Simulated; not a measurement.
```json
{"subject": "Simulated STM of Ir(100)-p(2x2)-P, hollow site", "lattice_ang": [[5.4306, 0.0, 0.0], [0.0, 5.4306, 0.0], [0.0, 0.0, 24.4062]], "atoms": [["Ir", 0.25, 0.25, 0.3483], ["Ir", 0.25, 0.75, 0.3483], ["Ir", 0.75, 0.25, 0.3483], ["Ir", 0.75, 0.75, 0.3483], ["Ir", 0.0, 0.0, 0.4269], ["Ir", 0.0, 0.5, 0.4269], ["Ir", 0.5, 0.0, 0.4269], ["Ir", 0.5, 0.5, 0.4269], ["Ir", 0.25, 0.25, 0.5068], ["Ir", 0.25, 0.75, 0.5075], ["Ir", 0.75, 0.25, 0.5075], ["Ir", 0.75, 0.75, 0.5051], ["Ir", 0.9967, 0.9967, 0.5856], ["Ir", 0.9967, 0.5033, 0.5856], ["Ir", 0.5033, 0.9967, 0.5856], ["Ir", 0.5033, 0.5033, 0.5856], ["P", 0.25, 0.25, 0.6412]], "method": "plane-wave DFT, PBE, built-in PAW; Tersoff-Hamann images (and 3 further levels or steps)", "program": "unnamed code", "settings_of_one_run": "cutoff 420 eV, 12×12×1 k-mesh, Fermi-Dirac occupations, smearing width 0.05 eV, surface Ir(100)-p(2x2)-P, hollow site, biases (-0.3, -1, -2, 0.3, 1, 2) V, heights (3.5) Å, PAW set soft 2", "cost": "6 runs, 17 min in all on 4 threads of Arm Neoverse V1, shared host (the runs of this entry)", "notes": "The program’s warnings: xc potential rough in thin density. The in-plane cell was held at the value typed in, not relaxed. Spin-orbit coupling is left out, which matters for the bands of elements this heavy.", "results": {"work_function": "5.36 eV", "filled_states_sample_bias_minus_0p3_v_setpoint_the_mean_density_at_3p5_a": "corrugation 1.1 Å, highest over P", "filled_states_sample_bias_minus_1_v_setpoint_the_mean_density_at_3p5_a": "corrugation 1.0 Å, highest over P", "filled_states_sample_bias_minus_2_v_setpoint_the_mean_density_at_3p5_a": "corrugation 0.94 Å, highest over P", "empty_states_sample_bias_plus_0p3_v_setpoint_the_mean_density_at_3p5_a": "corrugation 1.3 Å, highest over P", "empty_states_sample_bias_plus_1_v_setpoint_the_mean_density_at_3p5_a": "corrugation 1.1 Å, highest over P", "empty_states_sample_bias_plus_2_v_setpoint_the_mean_density_at_3p5_a": "corrugation 0.99 Å, highest over P"}}
```

[Logs are printed without paths, hosts, clocks, repeated set-up lines and the standing remarks that a program may print on its own settings, such as how far it seeks lower states.]

[Hosts, paths, dates, database ids (printed as entryN), source tags and the programs' standing remarks are cut or masked in the printed files.]
